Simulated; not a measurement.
# H-GeGe-H chair bilayer, AA: gap against displacement field D/eps0, fitted and tested on a withheld row

System: H-GeGe-H chair bilayer, AA, 4 H and 4 Ge in the cell. Cell as run: a = 4.046, b = 4.046, c = 48.595 Å, angles 90.0, 90.0, 120.0°, 8 atoms. From the study “The H-GeGe-H chair bilayer (AA) between two gates”.

Method: plane-wave DFT, PBE-D3(BJ), built-in PAW; response to a displacement field between two gates. The program's warnings: xc potential rough in thin density. Spin-orbit coupling is left out.

The smaller of the gaps on the path and on the k-mesh, counted as 0 under 0.03 eV.

Results; the value marked ? is withheld:

| displacement field D/eps0 (V/nm) | gap (eV) |
| --- | --- |
| -1.8095 | ? |
| 0 | 0.9785 |
| 0.90476 | 0.9340 |
| 1.8095 | 0.8555 |
| 2.7143 | 0.7648 |
| 3.619 | 0.6675 |

Q: What gap should the row at displacement field D/eps0 = -1.8095 V/nm hold? Fit a suitable law to the other rows.

**Law.** A field shifts band edges to first order where they sit on different layers and to second order through mixing, so the gap is fitted as a parabola in the field. In symbols, E_g = c0 + c1 D + c2 D², with gap in eV.

**Fit.** Least squares on 5 rows gives c0 = 0.981471, c1 = -0.050246 and c2 = -0.01028.

| displacement field D/eps0 (V/nm) | computed | fit | computed − fit |
| --- | --- | --- | --- |
| 0 | 0.9785 | 0.98147 | -0.00297 |
| 0.90476 | 0.9340 | 0.92760 | 0.00640 |
| 1.8095 | 0.8555 | 0.85689 | -0.00139 |
| 2.7143 | 0.7648 | 0.76935 | -0.00455 |
| 3.619 | 0.6675 | 0.66499 | 0.00251 |

The linear term is -0.0502 eV per V/nm and the quadratic one -0.0103 eV per (V/nm)².

**Prediction.** At displacement field D/eps0 = -1.8095 V/nm the law predicts 1.03873 eV. The computed value is 0.8555 eV, 0.18323 below the prediction (17.6 % of it). The row lies beyond the fitted rows, so this is an extrapolation. The miss is 46 times the rms residual of the fit, 0.00397.

So the prediction fails: the law follows the fitted rows but not this one.

Wall times in the study that this comes from, which may hold more runs than are used here (PBE-D3(BJ), GeH, 8 atoms, k-mesh 24×24×1, cutoff 420 eV), all on 4 threads of Intel Xeon Platinum 8488C (Sapphire Rapids), shared host:

| run | runs | wall time |
| --- | --- | --- |
| SCF, bands and DOS | 3 | 50 to 64 s each |
| SCF and bands | 3 | 53 to 57 s each |

[Hosts, paths, dates, database ids (printed as entryN), source tags and the programs' standing remarks are cut or masked in the printed files.]

[Maps of the electrostatic potential energy from the program leave out the sawtooth potential of an applied field or a dipole correction, so their vacuum need not be flat; planar profiles and work functions include it.]
